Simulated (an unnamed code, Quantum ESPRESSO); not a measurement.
# W(100), 5 layers against a metal electrode, part 2 of 6

Wanted: the capacitance of W(100), 5 layers by the effective screening medium.

Quantum ESPRESSO 7.5; plane-wave DFT, PBE, GBRV ultrasoft pseudopotentials; geometry by the unnamed code with PAW datasets.

So far. Step 2 (Relaxation with the unnamed code): The relaxation lowers the energy by 24 meV an atom. Held were the atoms numbered 1, 2 and 3; the forces quoted are those on the free ones.

**3. Ground state: charge -0.03 e**

ESM with bc3 puts vacuum below and a metal electrode at the cell's upper end, z = c/2, which holds the counter charge and sets the zero of potential. tot_charge counts missing electrons, so a negative value adds electrons. The energies and forces that the log prints for charged cells are not used here.

Level of this step: plane-wave DFT, PBE, GBRV ultrasoft pseudopotentials (Quantum ESPRESSO 7.5).

File q0.in:

```
&control
  prefix = 'q0'
  outdir = './out'
  pseudo_dir = './pseudo'
  calculation = 'scf'
  tprnfor = .true.
/
&system
  ibrav = 0
  nat = 5
  ntyp = 1
  ecutwfc = 40
  ecutrho = 200
  occupations = 'smearing'
  smearing = 'mv'
  degauss = 0.02
  assume_isolated = 'esm'
  esm_bc = 'bc3'
  tot_charge = -0.03
/
&electrons
  conv_thr = 1e-08
  mixing_beta = 0.4
  electron_maxstep = 120
  mixing_mode = 'local-TF'
/
ATOMIC_SPECIES
  W   183.8400  w_pbe_v1.2.uspp.F.UPF
CELL_PARAMETERS angstrom
  3.16000000000000 0.00000000000000 0.00000000000000
  0.00000000000000 3.16000000000000 0.00000000000000
  0.00000000000000 0.00000000000000 21.32000000000000
ATOMIC_POSITIONS crystal
  W   0.000000000000 0.000000000000 -0.122708311880
  W   0.500000000000 0.500000000000 -0.048599493880
  W   0.000000000000 0.000000000000 0.025509324120
  W   0.500000000000 0.500000000000 0.102632675174
  W   -0.000000000000 -0.000000000000 0.169612627077
K_POINTS automatic
  8 8 1 0 0 0
```

The run is started by

```console
> OMP_NUM_THREADS=1 mpirun -n 4 pw.x -nk 4 -in q0.in > q0.out
```

Output:

```text
Program PWSCF v.7.5 starts
[citation notice left out]

     Parallel version (MPI & OpenMP), running on       4 processor cores
     Number of MPI processes:                 4
     Threads/MPI process:                     1

     MPI processes distributed on     1 nodes
[...]
Current dimensions of program PWSCF are:
     Max number of different atomic species (ntypx) = 10
     Max number of k-points (npk) =  40000
     Max angular momentum in pseudopotentials (lmaxx) =  4
     Message from routine setup:
     using ibrav=0 with symmetry is DISCOURAGED, use correct ibrav instead

     K-points division:     npool     =       4
     Subspace diagonalization in iterative solution of the eigenvalue problem:
     a serial algorithm will be used

     G-vector sticks info
     --------------------
     sticks:   dense  smooth     PW     G-vecs:    dense   smooth      PW
     Sum         569     441    145                68685    48811    8595

     Using Slab Decomposition

     bravais-lattice index     =            0
     lattice parameter (alat)  =       5.9715  a.u.
     unit-cell volume          =    1436.6731 (a.u.)^3
     number of atoms/cell      =            5
     number of atomic types    =            1
     number of electrons       =        70.03
     number of Kohn-Sham states=           42
     kinetic-energy cutoff     =      40.0000  Ry
     charge density cutoff     =     200.0000  Ry
     scf convergence threshold =      1.0E-08
     mixing beta               =       0.4000
     number of iterations used =            8  local-TF  mixing
     Exchange-correlation= SLA  PW   PBE  PBE
                           (   1   4   3   4   0   0   0)

     Effective Screening Medium Method
     =================================
     Boundary Conditions: Vacuum-Slab-Metal
     total charge in unit cell        =  -0.0300
     grid points for fit at edges     =        4

     celldm(1)=   5.971535  celldm(2)=   0.000000  celldm(3)=   0.000000
     celldm(4)=   0.000000  celldm(5)=   0.000000  celldm(6)=   0.000000

     crystal axes: (cart. coord. in units of alat)
               a(1) = (   1.000000   0.000000   0.000000 )
               a(2) = (   0.000000   1.000000   0.000000 )
               a(3) = (   0.000000   0.000000   6.746835 )

     reciprocal axes: (cart. coord. in units 2 pi/alat)
               b(1) = (  1.000000  0.000000  0.000000 )
               b(2) = (  0.000000  1.000000  0.000000 )
               b(3) = (  0.000000  0.000000  0.148218 )

     PseudoPot. # 1 for W  read from file:
     ./pseudo/w_pbe_v1.2.uspp.F.UPF
     Pseudo is Ultrasoft + core correction, Zval = 14.0
     Generated by new atomic code, or converted to UPF format
     Using radial grid of  923 points,  8 beta functions with:
                l(1) =   0
                l(2) =   0
                l(3) =   0
                l(4) =   1
                l(5) =   1
                l(6) =   2
                l(7) =   2
                l(8) =   3
     Q(r) pseudized with  6 coefficients,  rinner =    1.350   1.350   1.350
                                                       1.350   1.350   1.350
                                                       1.350

     atomic species   valence    mass     pseudopotential
     W                14.00   183.84000     W ( 1.00)

      8 Sym. Ops. (no inversion) found

   Cartesian axes

     site n.     atom                  positions (alat units)
         1        W      tau(   1) = (   0.0000000   0.0000000  -0.8278928  )
         2        W      tau(   2) = (   0.5000000   0.5000000  -0.3278928  )
         3        W      tau(   3) = (   0.0000000   0.0000000   0.1721072  )
         4        W      tau(   4) = (   0.5000000   0.5000000   0.6924458  )
         5        W      tau(   5) = (   0.0000000   0.0000000   1.1443485  )

     number of k points=    15  Marzari-Vanderbilt smearing, width (Ry)=  0.0200
                       cart. coord. in units 2pi/alat
        k(    1) = (   0.0000000   0.0000000   0.0000000), wk =   0.0312500
        k(    2) = (   0.0000000   0.1250000   0.0000000), wk =   0.1250000
        k(    3) = (   0.0000000   0.2500000   0.0000000), wk =   0.1250000
        k(    4) = (   0.0000000   0.3750000   0.0000000), wk =   0.1250000
        k(    5) = (   0.0000000  -0.5000000   0.0000000), wk =   0.0625000
        k(    6) = (   0.1250000   0.1250000   0.0000000), wk =   0.1250000
        k(    7) = (   0.1250000   0.2500000   0.0000000), wk =   0.2500000
        k(    8) = (   0.1250000   0.3750000   0.0000000), wk =   0.2500000
        k(    9) = (   0.1250000  -0.5000000   0.0000000), wk =   0.1250000
        k(   10) = (   0.2500000   0.2500000   0.0000000), wk =   0.1250000
[...]
k(   15) = (  -0.5000000  -0.5000000   0.0000000), wk =   0.0312500

     Dense  grid:    68685 G-vectors     FFT dimensions: (  27,  27, 192)

     Smooth grid:    48811 G-vectors     FFT dimensions: (  25,  25, 180)

     Initial potential from superposition of free atoms

     starting charge      69.4983, renormalised to      70.0300

     negative rho (up, down):  3.155E-01 0.000E+00
     Starting wfcs are   65 randomized atomic wfcs

     Self-consistent Calculation

     iteration #  1     ecut=    40.00 Ry     beta= 0.40
     Davidson diagonalization with overlap
     ethr =  1.00E-02,  avg # of iterations =  1.3

     negative rho (up, down):  3.164E-01 0.000E+00

     total energy              =    -795.14733625 Ry
     estimated scf accuracy    <       8.94073876 Ry

     iteration #  2     ecut=    40.00 Ry     beta= 0.40
[...]
negative rho (up, down):  3.188E-01 0.000E+00

[...]
total energy              =    -795.25247073 Ry
     estimated scf accuracy    <       0.69494486 Ry

     iteration #  3     ecut=    40.00 Ry     beta= 0.40
[...]
negative rho (up, down):  3.232E-01 0.000E+00

[...]
total energy              =    -795.19919300 Ry
     estimated scf accuracy    <       0.31390251 Ry

     iteration #  4     ecut=    40.00 Ry     beta= 0.40
[...]
c_bands:  3 eigenvalues not converged
[...]
negative rho (up, down):  3.231E-01 0.000E+00

[...]
negative rho (up, down):  3.276E-01 0.000E+00

[...]
total energy              =    -795.31251872 Ry
     estimated scf accuracy    <       0.00692432 Ry

     iteration # 10     ecut=    40.00 Ry     beta= 0.40
[...]
negative rho (up, down):  3.283E-01 0.000E+00

[...]
total energy              =    -795.31233085 Ry
     estimated scf accuracy    <       0.00691689 Ry

     iteration # 11     ecut=    40.00 Ry     beta= 0.40
[...]
negative rho (up, down):  3.280E-01 0.000E+00

[...]
total energy              =    -795.31367585 Ry
     estimated scf accuracy    <       0.00519616 Ry

     iteration # 12     ecut=    40.00 Ry     beta= 0.40
[...]
c_bands:  3 eigenvalues not converged
[...]
negative rho (up, down):  3.280E-01 0.000E+00

[...]
total energy              =    -795.31448824 Ry
     estimated scf accuracy    <       0.01127384 Ry

     iteration # 13     ecut=    40.00 Ry     beta= 0.40
[...]
negative rho (up, down):  3.270E-01 0.000E+00

[...]
total energy              =    -795.31561808 Ry
     estimated scf accuracy    <       0.00421118 Ry

     iteration # 14     ecut=    40.00 Ry     beta= 0.40
[...]
negative rho (up, down):  3.280E-01 0.000E+00

[...]
total energy              =    -795.31787935 Ry
     estimated scf accuracy    <       0.00123123 Ry

[...]
iteration # 23     ecut=    40.00 Ry     beta= 0.40
[...]
negative rho (up, down):  3.273E-01 0.000E+00

[...]
total energy              =    -795.31380112 Ry
     estimated scf accuracy    <       0.00000160 Ry

     iteration # 24     ecut=    40.00 Ry     beta= 0.40
[...]
negative rho (up, down):  3.274E-01 0.000E+00

[...]
total energy              =    -795.31373637 Ry
     estimated scf accuracy    <       0.00000148 Ry

     iteration # 25     ecut=    40.00 Ry     beta= 0.40
[...]
negative rho (up, down):  3.273E-01 0.000E+00

[...]
total energy              =    -795.31360585 Ry
     estimated scf accuracy    <       0.00000018 Ry

     iteration # 26     ecut=    40.00 Ry     beta= 0.40
[...]
negative rho (up, down):  3.273E-01 0.000E+00

[...]
total energy              =    -795.31362251 Ry
     estimated scf accuracy    <       0.00000291 Ry

     iteration # 27     ecut=    40.00 Ry     beta= 0.40
[...]
negative rho (up, down):  3.274E-01 0.000E+00

[...]
total energy              =    -795.31357386 Ry
     estimated scf accuracy    <       0.00000060 Ry

     iteration # 28     ecut=    40.00 Ry     beta= 0.40
[...]
negative rho (up, down):  3.274E-01 0.000E+00

[...]
total energy              =    -795.31358302 Ry
     estimated scf accuracy    <       0.00000087 Ry

     iteration # 29     ecut=    40.00 Ry     beta= 0.40
[...]
negative rho (up, down):  3.274E-01 0.000E+00

[...]
total energy              =    -795.31359315 Ry
     estimated scf accuracy    <       0.00000030 Ry

     iteration # 30     ecut=    40.00 Ry     beta= 0.40
[...]
negative rho (up, down):  3.274E-01 0.000E+00

[...]
End of self-consistent calculation

          k = 0.0000 0.0000 0.0000 (  6105 PWs)   bands (ev):

   -75.6791 -75.5891 -75.4700 -75.3907 -75.2943 -40.1083 -40.0378 -40.0378
   -39.9980 -39.9070 -39.8144 -39.8144 -39.6295 -39.6295 -39.4964 -39.2981
   -39.2981 -39.2555 -39.1331 -39.1331 -10.3754  -8.5418  -6.9219  -6.8035
    -6.2952  -5.8410  -5.6186  -3.9397  -2.6498  -2.6498  -2.3469  -2.1810
    -2.1810  -1.9801  -1.8032  -1.5914  -1.4301  -1.4228  -1.4228   0.1194
     0.1892   0.1894

          k = 0.0000 0.1250 0.0000 (  6116 PWs)   bands (ev):

   -75.6740 -75.5861 -75.4631 -75.3935 -75.3000 -40.1538 -40.1327 -40.0070
   -39.9847 -39.9048 -39.7905 -39.7788 -39.7384 -39.6256 -39.3890 -39.3675
   -39.3173 -39.2353 -39.1606 -39.1416 -10.0264  -8.2888  -6.7302  -6.5638
    -6.1759  -5.8167  -5.3129  -3.9485  -3.0895  -2.9698  -2.9534  -2.2665
    -2.1437  -2.1156  -1.9692  -1.5966  -1.3304  -0.6604  -0.6223  -0.5738
    -0.2751   0.4107

          k = 0.0000 0.2500 0.0000 (  6090 PWs)   bands (ev):

   -75.6617 -75.5784 -75.4437 -75.4009 -75.3166 -40.2813 -40.2387 -39.9945
   -39.9803 -39.9224 -39.8245 -39.7350 -39.7241 -39.6130 -39.4092 -39.3735
   -39.3311 -39.2424 -39.2382 -39.1397  -9.0791  -7.7404  -6.5740  -6.1486
    -5.8946  -5.6844  -4.2987  -3.8604  -3.6755  -3.2751  -3.1687  -2.6984
    -2.6170  -2.3116  -2.2536  -0.8786  -0.8173  -0.7789  -0.4226  -0.3780
    -0.2360  -0.0831

          k = 0.0000 0.3750 0.0000 (  6082 PWs)   bands (ev):

   -75.6493 -75.5695 -75.4160 -75.4097 -75.3414 -40.3898 -40.3177 -40.1189
   -39.9964 -39.8345 -39.8110 -39.7623 -39.6343 -39.5855 -39.4612 -39.4183
   -39.3491 -39.3243 -39.2238 -39.1378  -7.8836  -7.4255  -6.7405  -5.9407
    -5.7073  -4.9142  -4.4066  -4.2073  -3.3111  -3.1906  -3.1761  -2.7315
    -2.7059  -2.0129  -1.9288  -1.2646  -0.9498  -0.8077  -0.1841  -0.1553
     0.2301   0.4691

          k = 0.0000-0.5000 0.0000 (  6080 PWs)   bands (ev):

   -75.6442 -75.5653 -75.4138 -75.3949 -75.3613 -40.4295 -40.3489 -40.1608
   -40.0191 -39.8534 -39.7627 -39.7464 -39.5652 -39.5541 -39.5227 -39.4405
   -39.4261 -39.2829 -39.2535 -39.1293  -7.4052  -7.2996  -6.6898  -5.8318
    -5.7704  -4.5918  -4.4094  -4.1395  -3.8650  -3.3402  -2.9424  -2.9329
    -2.6548  -1.7615  -1.5032  -1.3726  -0.5818  -0.2664  -0.0059   0.0114
     0.0901   0.6992

          k = 0.1250 0.1250 0.0000 (  6123 PWs)   bands (ev):

   -75.6695 -75.5833 -75.4566 -75.3958 -75.3052 -40.1708 -40.1237 -40.0931
   -39.9789 -39.8625 -39.8437 -39.8083 -39.6751 -39.6604 -39.4108 -39.3387
   -39.3100 -39.2816 -39.1670 -39.1389  -9.6889  -8.0113  -6.4188  -6.4100
    -5.9947  -5.5091  -5.3070  -4.1323  -3.5115  -3.3559  -3.1370  -2.5874
    -2.2634  -2.0067  -1.7934  -1.7207  -1.2824  -0.7074  -0.5662  -0.3686
     0.0010   0.6712

[...]
the Fermi energy is    -1.5264 ev

!    total energy              =    -795.31362030 Ry
     estimated scf accuracy    <          6.7E-09 Ry
     smearing contrib. (-TS)   =       0.00060126 Ry
     internal energy E=F+TS    =    -795.31422155 Ry

     The total energy is F=E-TS. E is the sum of the following terms:
     one-electron contribution =  -57646.58981039 Ry
     hartree contribution      =   28804.03111129 Ry
     xc contribution           =    -205.84681646 Ry
     ewald contribution        =   28253.09129401 Ry

     convergence has been achieved in  30 iterations

     negative rho (up, down):  3.274E-01 0.000E+00

     Forces acting on atoms (cartesian axes, Ry/au):

     atom    1 type  1   force =     0.00000000    0.00000000    0.04587064
     atom    2 type  1   force =     0.00000000    0.00000000   -0.04570952
     atom    3 type  1   force =     0.00000000    0.00000000   -0.00247964
     atom    4 type  1   force =     0.00000000    0.00000000    0.00113784
     atom    5 type  1   force =     0.00000000    0.00000000    0.00143021

     Total force =     0.064830     Total SCF correction =     0.000347

[...]
=------------------------------------------------------------------------------=
   JOB DONE.
=------------------------------------------------------------------------------=
[...]
```

Hardware: 4 MPI ranks of Arm Neoverse V1, shared host.

Numbers from this step:

* Fermi energy: -1.526 eV
* vacuum line at the lower end of the cell, over the Fermi level: 4.242 eV
* slope of the potential above: -0.5411 eV/Å
* vacuum line at the upper end of the cell, over the Fermi level: 1.528 eV

The potential energy, planar mean oscillates, so the rows of the table below give means over windows of 1.56 Å about each position, cut where the curve ends. Its maxima inside the range that stand out by 2 % of the span (Å: eV): -1.8: -8.04, -0.2: -8.52, 1.3: -7.76, 2.9: -10.1, 6.1: 3.70. Its minima: -2.5: -10.2, -1.0: -10.8, 0.6: -10.7, 2.2: -10.9, 3.4: -10.6.

Electrostatic potential energy of an electron; zero at the Fermi level. Table of potential energy, planar mean by z; means over each step:

z (Å), potential energy, planar mean (eV) and a bar from the least value:
```
    -9.88        4.2 ##############################
    -8.32        4.2 ##############################
    -6.76        4.2 ##############################
    -5.20        4.0 ##############################
    -3.64       -1.4 ##################
    -2.08       -9.1 ###
    -0.52       -9.6 ##
     1.04       -9.3 ##
     2.60      -10.4 
     4.16       -5.4 ##########
     5.72        3.3 ############################
     7.28        3.3 ############################
     8.84        2.5 ##########################
    10.40        1.8 #########################
```

The run needed 30 iterations to bring the estimated error under 1e-08 Ry.

Inside the slab this potential holds the local part of the pseudopotentials, which can be repulsive at the nuclei; only its value in the vacuum has a meaning of its own.

Gauss's law asks for a slope of 180.95 q/A = -0.544 eV/Å in the gap; the run gives -0.541.

(Continued in part 3 of 6.)

[Logs are printed without paths, hosts, clocks, repeated set-up lines and the standing remarks that a program may print on its own settings, such as how far it seeks lower states.]

[Hosts, paths, dates, database ids (printed as entryN), source tags and the programs' standing remarks are cut or masked in the printed files.]

[Maps of the electrostatic potential energy from the unnamed code leave out the sawtooth potential of an applied field or a dipole correction, so their vacuum need not be flat; planar profiles and work functions include it.]
